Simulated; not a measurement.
## CsPbBr3 (model cell, started as cubic perovskite with Pb in the octahedra), mode at q = (-0.5, -0.5, -0.5) of 35.8i cm⁻¹, pattern of space group no. 167: energy from the parent against largest atomic shift, fitted and tested on a withheld row

System: CsPbBr3 (model cell, started as cubic perovskite with Pb in the octahedra), mode at q = (-0.5, -0.5, -0.5) of 35.8i cm⁻¹, pattern of space group no. 167, 2 Cs, 2 Pb and 6 Br in the cell. Cell as run: a = 8.159, b = 8.159, c = 8.159 Å, angles 90.0, 60.0, 60.0°, 10 atoms. From the study “CsPbBr3 (model cell, started as cubic perovskite with Pb in the octahedra): a soft mode frozen in”.

Method: DFT LDA, scalar-relativistic, plane waves, PAW; PAW set soft_1. Settings shared by all rows: cutoff 420 eV. Each path keeps the symmetry of its pattern, so a lower phase may lie along a pattern not tried. Spin-orbit coupling is left out, which can matter for the heavy elements here. The starting cell was built on a prototype and not taken from a measurement, so the phase need not exist.

Computed values, one withheld:

| largest atomic shift (Å) | energy from the parent (meV/atom) |
| --- | --- |
| 0 | 0.00 |
| 0.04 | -0.18 |
| 0.08 | -0.71 |
| 0.14 | -2.14 |
| 0.22 | -5.00 |
| 0.32 | -9.48 |
| 0.45 | ? |
| 0.6 | -14.70 |

**Question.** Fit the rows given and predict the energy from the parent at largest atomic shift = 0.45 Å.

**Law.** Measured from the parent, where it is zero, the energy is expanded in even powers of the amplitude, as for a mode whose two signs are alike. In symbols, E = c2 u² + c4 u⁴ + c6 u⁶, with energy from the parent in meV/atom.

**Fit.** Least squares on 6 rows gives c2 = -112.92, c4 = 198.028 and c6 = 6.1457.

| largest atomic shift (Å) | computed | fit | computed − fit |
| --- | --- | --- | --- |
| 0.04 | -0.18 | -0.180 | 0.000 |
| 0.08 | -0.71 | -0.715 | 0.005 |
| 0.14 | -2.14 | -2.137 | -0.003 |
| 0.22 | -5.00 | -5.001 | 0.001 |
| 0.32 | -9.48 | -9.480 | 0.000 |
| 0.6 | -14.70 | -14.700 | 0.000 |

The quadratic term is negative, so the parent is unstable along this mode; the fit's minimum lies at u = 0.53 Å, 16 meV/atom down.

**Prediction.** At largest atomic shift = 0.45 Å the law predicts -14.695 meV/atom. The computed value is -14.70 meV/atom, within one unit of its last digit of the prediction. The row lies between fitted rows, so this is an interpolation. The miss is of the size of the rounding of the printed values.

Measured cost of this study's runs, whether or not they are used above (LDA, CsPbBr3, cutoff 420 eV), all on 4 threads of Intel Xeon Platinum 8488C (Sapphire Rapids), shared host:

| run | atoms | k-mesh | q-mesh | runs | wall time |
| --- | --- | --- | --- | --- | --- |
| SCF | 5 | 4×4×4 | – | 1 | 2.1 s |
| cell relaxation | 5 | 6×6×6 | – | 2 | 3.9 to 10 s each |
| DFPT phonons | 5 | 6×6×6 | – | 1 | 85 s |
| cell relaxation | 5 | 10×10×10 | – | 1 | 14 s |
| DFPT phonons | 5 | 10×10×10 | – | 1 | 4 min |
| DFPT phonons | 5 | 10×10×10 | 2×2×2 | 1 | 6.2 min |
| SCF | 10 | 8×8×8 | – | 16 | 8.5 to 19 s each |
| cell relaxation | 10 | 8×8×8 | – | 2 | 31 to 86 s each |

[Hosts, paths, dates, database ids (printed as entryN), source tags and the programs' standing remarks are cut or masked in the printed files.]
